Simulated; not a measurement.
Records of electronic-structure calculations.

```xyz
5
Lattice="-1.864 1.864 6.356 1.864 -1.864 6.356 1.864 1.864 -6.356" Properties=species:S:1:pos:R:3 pbc="T T T" subject="A hypothetical structure for Al3MoAu" method="DFT, PBE, plane-wave PAW, files of the set soft_1, scalar-relativistic, no spin, cell and ions relaxed at zero pressure; PAW set soft_1 (and 1 further level or step)" program="unnamed code" settings_of_one_run="cutoff 420 eV, 9×9×9 k-mesh, Fermi-Dirac occupations, smearing width 0.05 eV, PAW set soft 1" cost="2 runs, 76 s in all on 4 threads of Arm Neoverse V1, shared host (the runs of this entry)" notes="Bands cross the Fermi level, so it is a metal or semimetal at this level. Spin-orbit coupling is left out, which can matter for elements this heavy. The runs have no spin, and magnetism wasn’t tested." space_group_relaxed="I4mm" conventional_cell="a = 3.728, b = 3.728, c = 12.712 Å; α = 90.0°, β = 90.0°, γ = 90.0°" volume_per_atom="17.67 Å³ (guess 16.95)"
Au    0.000    0.000    7.952
Mo    0.000    0.000   11.947
Al    0.000    1.864    3.484
Al    1.864    0.000    3.484
Al    0.000    0.000    5.451
```

[Logs are printed without paths, hosts, clocks, repeated set-up lines and the standing remarks that a program may print on its own settings, such as how far it seeks lower states.]

[Hosts, paths, dates, database ids (printed as entryN), source tags and the programs' standing remarks are cut or masked in the printed files.]
